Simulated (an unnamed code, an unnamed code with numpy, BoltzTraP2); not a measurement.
## Strain and the band edges of Sr2TeSe (invented, started as CuAu-ordered zincblende)

Wanted: volume and shear deformation potentials of Sr2TeSe (invented, started as CuAu-ordered zincblende), with elastic constants from the same runs. The cell was relaxed beforehand at this level; its volume lies 13.7 % under that of the starting entry.

Calculated with the unnamed code; DFT PBEsol, scalar-relativistic, plane waves, PAW.

Report form: the programs' logs are mostly left out.

## 1. The starting structure

The structure is tetragonal, space group P-4m2 (No. 115). Conventional cell: a = 5.028 Å, b = 5.028 Å, c = 7.085 Å, α = 90.00°, β = 90.00°, γ = 90.00°. Se has 4 Sr at 2.99 Å nearest. Te has 4 Sr at 3.17 Å nearest. Nearest to Sr lie 2 Se at 2.99 Å and 2 Te at 3.17 Å. Farther neighbours and most contacts between anions are not listed.

## 2. Tighter thresholds

The runs that follow take small differences, which need a base closer to rest than an ordinary relaxation gives.

The input, input.yaml:

```yaml
crystal:
  lattice:
    - [5.0279349208, 0.0, 0.0]
    - [0.0, 5.0279349208, 0.0]
    - [0.0, 0.0, 7.0851775202]
  atoms:
    - { symbol: Se, position: [0.0, 0.0, 0.0] }
    - { symbol: Te, position: [0.5, 0.5, 0.5] }
    - { symbol: Sr, position: [0.0, 0.5, 0.2283973019] }
    - { symbol: Sr, position: [0.5, 0.0, 0.7716026981] }
kpoints:
  mp_grid: { grid: [6, 6, 4] }
hamiltonian:
  xc: pbesol
scf:
  occupations: { method: fixed }
output:
  forces: true
  stress: true
  eigenvalues: true
relax:
  adjacent_minimum: "off"
  f_tol: 0.001
  max_steps: 60
  cell: { stress_tol: 0.01 }
```

Started as:

```sh
dft run input.yaml --threads 2 --pin off --max-ram 5120MiB --backend cpu --events-out ev --progress --plain --runs-dir out
```

The job ended after 44 s (2 threads of Arm Neoverse V2, shared host; peak memory 0.48 GiB).

Step by step:

```tsv
step	energy less that of the first step (eV)	largest force component (eV/Å)	pressure (GPa)	volume (Å³)
1	0.0000	0.0005	0.00	179.11
2	0.0000	0.0002	0.00	179.11
3	-0.0001	0.0029	0.00	179.04
4	-0.0001	0.0005	0.00	179.05
5	-0.0001	0.0001	0.00	179.04
6*	-0.0001	0.0001	0.00	179.04
```

Relaxation steps marked * repeat the geometry before them on a plane-wave basis chosen anew for their cell, so energy and pressure can jump there.

Forces are held to the 8 operations that the run works with; a distortion that breaks them can't arise in this run.

```tsv
conventional cell, symmetrised	before	after	change
a (Å)	5.028	5.056	+0.6 %
b (Å)	5.028	5.056	+0.6 %
c (Å)	7.085	7.003	-1.2 %
volume (Å³/atom)	44.78	44.76	-0.0 %
```

The relaxed structure:

```xyz
4
Lattice="5.0563 0.0000 0.0000 0.0000 5.0563 0.0000 0.0000 0.0000 7.0030" Properties=species:S:1:pos:R:3 pbc="T T T"
Se    0.0000    0.0000    0.0000
Te    2.5281    2.5281    3.5015
Sr    0.0000    2.5281    1.5953
Sr    2.5281    0.0000    5.4077
```

Numbers from this step:

| Quantity | Value |
| --- | --- |
| free energy | -19316.4072 eV |
| pressure | -4.27e-4 GPa |
| energy per atom | -4829.1018 eV |
| volume per atom | 44.76 Å³ |
| VBM k | 0, -0.5, 0 |
| CBM k | 0, 0, 0 |
| gap on the ground-state mesh | 2.326 eV |
| direct gap on the ground-state mesh | 2.365 eV |

## 3. Effective masses

Central differences along 13 directions give the curvature at each extremum. Two step lengths are used, which the caption names.

The input, input.yaml:

```yaml
crystal:
  lattice:
    - [5.0562819386, 0.0, 0.0]
    - [0.0, 5.0562819386, 0.0]
    - [0.0, 0.0, 7.0030301264]
  atoms:
    - { symbol: Se, position: [0.0, 0.0, 0.0] }
    - { symbol: Te, position: [0.5, 0.5, 0.5] }
    - { symbol: Sr, position: [0.0, 0.5, 0.2278011596] }
    - { symbol: Sr, position: [0.5, 0.0, 0.7721988404] }
kpoints:
  mp_grid: { grid: [6, 6, 4] }
hamiltonian:
  xc: pbesol
scf:
  occupations: { method: gaussian, width: 0.01 }
  n_extra_bands: 10
output:
  eigenvalues: true
  eigenstates:
    kpoints:
      - [0.0, 0.0, 0.0]
      - [0.006437858, 0.0, 0.0]
      - [0.0, 0.006437858, 0.0]
      - [0.0, 0.0, 0.008916535]
      - [0.004552253, 0.004552253, 0.0]
      - [0.004552253, -0.004552253, 0.0]
      - [0.004552253, 0.0, 0.006304942]
      - [0.004552253, 0.0, -0.006304942]
      [... 204 more points cut here ...]
checkpoint:
  read: start.run
  write: ck
  compress: false
  write_wavefunctions: false
  write_every: 100000
```

Run time: 56 s. Hardware: 2 threads; peak memory 0.85 GiB.

Numbers from this step:

```yaml
gap: 2.326 eV
least_direct_gap_at_the_extrema: 2.365 eV
```

Principal masses from central differences at 0.008 and 0.03 1/Å; none where several bands meet, where no mass tensor could be fitted or where the gap at the point is too small for a parabola. Band extrema:

```tsv
band	point	k1	k2	k3	valleys in the zone	degeneracy	E - E_VBM (eV)	direct gap there (eV)	m1 (m_e)	m2 (m_e)	m3 (m_e)	DOS mass of one valley (m_e)	conductivity mass (m_e)	non-parabolicity (1/eV)
conduction	Γ	0	0	0	1	1	2.326	2.365	0.289	0.361	0.361	0.335	0.333	-
conduction	M	-0.5	-0.5	0	1	1	2.855	3.005	1.71	2.25	2.25	2.05	2.04	-
valence	X	0	-0.5	0	2	1	0	3.705	1.95	8.3	12.7	5.91	4.22	-
valence	M	-0.5	-0.5	0	1	1	-0.15	3.005	1.63	1.63	9.86	2.96	2.25	-
```

The refined gap is 2.326 eV, within a few meV of the value on the ground-state mesh. Spin–orbit coupling is left out, and with these heavy atoms it can move the edges and change the masses.

## 4. Strained cell: uniform, +0.5 %

Uniform scaling of the cell gives the volume potentials and the stiffness against it.

The cell differs from the one that the last finished run ended in (a 5.056 → 5.082 Å, b 5.056 → 5.082 Å, c 7.003 → 7.038 Å).

The input, input.yaml:

```yaml
crystal:
  lattice:
    - [5.0815633483, 0.0, 0.0]
    - [0.0, 5.0815633483, 0.0]
    - [0.0, 0.0, 7.038045277]
  atoms:
    - { symbol: Se, position: [0.0, 0.0, 0.0] }
    - { symbol: Te, position: [0.5, 0.5, 0.5] }
    - { symbol: Sr, position: [0.0, 0.5, 0.2278011596] }
    - { symbol: Sr, position: [0.5, 0.0, 0.7721988404] }
kpoints:
  mp_grid: { grid: [4, 4, 4] }
hamiltonian:
  xc: pbesol
scf:
  occupations: { method: gaussian, width: 0.01 }
  n_extra_bands: 7
output:
  forces: true
  stress: true
  eigenvalues: true
  eigenstates:
    kpoints: [[0.0, 0.0, 0.0], [0.5, 0.5, 0.0], [0.0, 0.5, 0.0], [0.5, 0.0, 0.0]]
  write_potential: true
  volumetric_format: npy
relax:
  adjacent_minimum: "off"
  f_tol: 0.002
  max_steps: 30
```

Wall time 14 s (2 threads); peak memory 0.44 GiB; 27 s of CPU time.

No atom moved by 0.005 Å in the relaxation.

A gap read on the k-mesh alone can miss the band edges.

From the run's Fermi level; bands 1 to 26 are filled. Levels at the listed points:

```tsv
k1	k2	k3	band 24 (eV)	band 25 (eV)	band 26 (eV)	band 27 (eV)	band 28 (eV)	band 29 (eV)
0	0	0	-1.566	-1.192	-1.192	1.151	1.994	3.154
0.5	0.5	0	-1.339	-1.339	-1.304	1.707	1.995	3.178
0	0.5	0	-1.742	-1.667	-1.151	2.541	3.173	3.175
0.5	0	0	-1.742	-1.667	-1.151	2.541	3.173	3.175
```

The pressure is -0.38 GPa.

## 5. Strained cell: uniform, -0.5 %

The opposite sign, so that central differences cancel the even orders.

The cell differs from the one that the last finished run ended in (a 5.082 → 5.031 Å, b 5.082 → 5.031 Å, c 7.038 → 6.968 Å).

input.yaml: that of step 4 with these lines changed.

```diff
@@ -2,5 +2,5 @@
   lattice:
-    - [5.0815633483, 0.0, 0.0]
-    - [0.0, 5.0815633483, 0.0]
-    - [0.0, 0.0, 7.038045277]
+    - [5.0310005289, 0.0, 0.0]
+    - [0.0, 5.0310005289, 0.0]
+    - [0.0, 0.0, 6.9680149758]
   atoms:
```

Run time: 13 s. Hardware: 2 threads; peak memory 0.44 GiB.

Hardly anything moved in the relaxation; the energy changed by under 0.2 meV an atom.

From the run's Fermi level; bands 1 to 26 are filled. Levels at the listed points:

```tsv
k1	k2	k3	band 24 (eV)	band 25 (eV)	band 26 (eV)	band 27 (eV)	band 28 (eV)	band 29 (eV)
0	0	0	-1.614	-1.212	-1.212	1.175	1.977	3.176
0.5	0.5	0	-1.359	-1.359	-1.321	1.677	1.959	3.197
0	0.5	0	-1.788	-1.707	-1.175	2.544	3.165	3.186
0.5	0	0	-1.788	-1.707	-1.175	2.544	3.165	3.186
```

The pressure is 0.41 GPa.

## 6. Strained cell: along x, +0.5 %

A stretch along x gives the potentials and stresses for that axis.

The cell differs from the one that the last finished run ended in (a 5.031 → 5.082 Å, b 5.031 → 5.056 Å, c 6.968 → 7.003 Å).

input.yaml: that of step 5 with these lines changed.

```diff
@@ -2,5 +2,5 @@
   lattice:
-    - [5.0310005289, 0.0, 0.0]
-    - [0.0, 5.0310005289, 0.0]
-    - [0.0, 0.0, 6.9680149758]
+    - [5.0815633483, 0.0, 0.0]
+    - [0.0, 5.0562819386, 0.0]
+    - [0.0, 0.0, 7.0030301264]
   atoms:
```

Run time: 20 s. Hardware: 2 threads; peak memory 0.47 GiB; 39 s of CPU time.

Hardly anything moved in the relaxation; the energy changed by under 0.2 meV an atom.

From the run's Fermi level; bands 1 to 26 are filled. Levels at the listed points:

```tsv
k1	k2	k3	band 24 (eV)	band 25 (eV)	band 26 (eV)	band 27 (eV)	band 28 (eV)	band 29 (eV)
0	0	0	-1.582	-1.214	-1.194	1.157	1.987	3.159
0.5	0.5	0	-1.351	-1.345	-1.311	1.693	1.98	3.179
0	0.5	0	-1.765	-1.682	-1.172	2.549	3.153	3.185
0.5	0	0	-1.756	-1.681	-1.157	2.522	3.161	3.177
```

## 7. Strained cell: along x, -0.5 %

The cell differs from the one that the last finished run ended in (a 5.082 → 5.031 Å).

input.yaml: that of step 6 with these lines changed.

```diff
@@ -2,3 +2,3 @@
   lattice:
-    - [5.0815633483, 0.0, 0.0]
+    - [5.0310005289, 0.0, 0.0]
     - [0.0, 5.0562819386, 0.0]
```

Elapsed: 20 s, on 2 threads; peak memory 0.47 GiB; 39 s of CPU time.

Hardly anything moved in the relaxation; the energy changed by under 0.2 meV an atom.

From the run's Fermi level; bands 1 to 26 are filled. Levels at the listed points:

```tsv
k1	k2	k3	band 24 (eV)	band 25 (eV)	band 26 (eV)	band 27 (eV)	band 28 (eV)	band 29 (eV)
0	0	0	-1.605	-1.217	-1.196	1.161	1.976	3.164
0.5	0.5	0	-1.362	-1.355	-1.322	1.683	1.967	3.183
0	0.5	0	-1.773	-1.699	-1.161	2.528	3.168	3.178
0.5	0	0	-1.782	-1.701	-1.176	2.555	3.153	3.193
```

## 8. Strained cell: along z, +0.5 %

A stretch along z gives the potentials and stresses for that axis.

The cell differs from the one that the last finished run ended in (a 5.031 → 5.056 Å, c 7.003 → 7.038 Å).

input.yaml: that of step 7 with these lines changed.

```diff
@@ -2,5 +2,5 @@
   lattice:
-    - [5.0310005289, 0.0, 0.0]
+    - [5.0562819386, 0.0, 0.0]
     - [0.0, 5.0562819386, 0.0]
-    - [0.0, 0.0, 7.0030301264]
+    - [0.0, 0.0, 7.038045277]
   atoms:
```

It took 14 s on 2 threads; peak memory 0.44 GiB.

From the run's Fermi level; bands 1 to 26 are filled. Levels at the listed points:

```tsv
k1	k2	k3	band 24 (eV)	band 25 (eV)	band 26 (eV)	band 27 (eV)	band 28 (eV)	band 29 (eV)
0	0	0	-1.589	-1.195	-1.195	1.155	1.982	3.159
0.5	0.5	0	-1.351	-1.351	-1.316	1.697	1.981	3.182
0	0.5	0	-1.758	-1.686	-1.155	2.547	3.174	3.182
0.5	0	0	-1.758	-1.686	-1.155	2.547	3.174	3.182
```

## 9. Strained cell: along z, -0.5 %

The same strain reversed: the difference of the two runs gives the linear term.

The cell differs from the one that the last finished run ended in (c 7.038 → 6.968 Å).

input.yaml: that of step 8 with these lines changed.

```diff
@@ -4,3 +4,3 @@
     - [0.0, 5.0562819386, 0.0]
-    - [0.0, 0.0, 7.038045277]
+    - [0.0, 0.0, 6.9680149758]
   atoms:
```

It took 14 s on 2 threads; peak memory 0.44 GiB; 27 s of CPU time.

From the run's Fermi level; bands 1 to 26 are filled. Levels at the listed points:

```tsv
k1	k2	k3	band 24 (eV)	band 25 (eV)	band 26 (eV)	band 27 (eV)	band 28 (eV)	band 29 (eV)
0	0	0	-1.592	-1.209	-1.209	1.171	1.988	3.17
0.5	0.5	0	-1.349	-1.349	-1.31	1.687	1.973	3.193
0	0.5	0	-1.772	-1.689	-1.171	2.538	3.164	3.178
0.5	0	0	-1.772	-1.689	-1.171	2.538	3.164	3.178
```

## 10. Deformation potentials

Levels of different cells share no zero. Differences between bands need none; single edges are taken against the potential at the nuclei and a deep semicore band.

This step: DFT PBEsol, scalar-relativistic, plane waves, PAW (unnamed code with numpy post-processing).

This step gave:

| Property | Result |
| --- | --- |
| modulus for uniform scaling (Voigt) | 26.2 GPa |
| conduction volume potential | -1.511 eV, from the deepest semicore band |
| valence volume potential | 0.059 eV, from the deepest semicore band |
| longitudinal constants | 32.4, 32.4, 24.7 GPa, along x, y and z of the run's Cartesian frame, ions relaxed |
| effective acoustic potentials | 1.48, 1.79 eV, electrons and holes, as the scattering model takes them: the volume part, with a shear part where a uniaxial potential or b and d were obtained; below cubic symmetry the r.m.s. over the strain directions that were run, each counted once |
| bulk modulus | 24.2 GPa |
| volume deformation potential of the gap | -1.57 eV, dE_gap/dlnV |
| pressure coefficient of the gap | 210.2 meV/GPa |

Central differences at +-0.005; hydro per unit volume strain; mean over a degenerate set; potential at the nuclei: smooth potential under a Gaussian of 0.2 Å, mean over atoms; neither reference gives absolute potentials. Deformation, by row:

```tsv
strain	band	point	kx (Å⁻¹)	ky (Å⁻¹)	kz (Å⁻¹)	dE/d(strain), from the electrostatic potential at the nuclei (eV)	the same from the deepest semicore band (eV)	lowest branch less the mean (eV)	highest branch less the mean (eV)
hydro	conduction	Γ	0	0	0	0.336	-1.511	-	-
hydro	conduction	M	-0.621	-0.621	0	2.124	0.278	-	-
hydro	valence	X	0	-0.621	0	1.905	0.059	-	-
xx	conduction	Γ	0	0	0	0.547	-1.506	-	-
xx	conduction	M	-0.621	-0.621	0	1.872	-0.181	-	-
xx	valence	X	0	-0.621	0	-0.322	-2.375	-	-
xx	valence	X	-0.621	0	0	2.654	0.601	-	-
zz	conduction	Γ	0	0	0	0.012	-1.444	-	-
zz	conduction	M	-0.621	-0.621	0	2.712	1.255	-	-
zz	valence	X	0	-0.621	0	3.301	1.845	-	-
```

One per cent more volume, by uniform scaling, moves the gap of 2.33 eV by -16 meV.

## 11. What came out

* modulus for uniform scaling (Voigt): 26.2 GPa
* conduction volume potential: -1.511 eV, from the deepest semicore band
* valence volume potential: 0.059 eV, from the deepest semicore band
* longitudinal constants: 32.4, 32.4, 24.7 GPa, along x, y and z of the run's Cartesian frame, ions relaxed
* effective acoustic potentials: 1.48, 1.79 eV, electrons and holes, as the scattering model takes them: the volume part, with a shear part where a uniaxial potential or b and d were obtained; below cubic symmetry the r.m.s. over the strain directions that were run, each counted once
* bulk modulus: 24.2 GPa
* volume deformation potential of the gap: -1.57 eV, dE_gap/dlnV
* pressure coefficient of the gap: 210.2 meV/GPa

The gap changes by -1.57 eV per unit of uniform volume strain, and by 210 meV per GPa of hydrostatic pressure. Uniform shrinking of the cell opens the gap. Pressure strains the axes unevenly, so the pressure coefficient follows from the strain along each axis and is not the volume potential over the bulk modulus. Differences between bands need no reference. Shifts of a single edge depend on the reference, and neither one used here is absolute. Spin–orbit coupling is left out, which can shift and split bands of the heavier elements. The structure was built on a prototype and is not known to exist; its stability against other structures was not tested. Below cubic symmetry pressure strains the axes unequally, so the pressure coefficient is built from the potentials along the axes and differs from −a/B.

[Launcher and loader lines and one remark on files are left out of these logs.]

[Logs are printed without paths, hosts, clocks, repeated set-up lines and the standing remarks that a program may print on its own settings, such as how far it seeks lower states.]

[Hosts, paths, dates, database ids (printed as entryN), source tags and the programs' standing remarks are cut or masked in the printed files.]
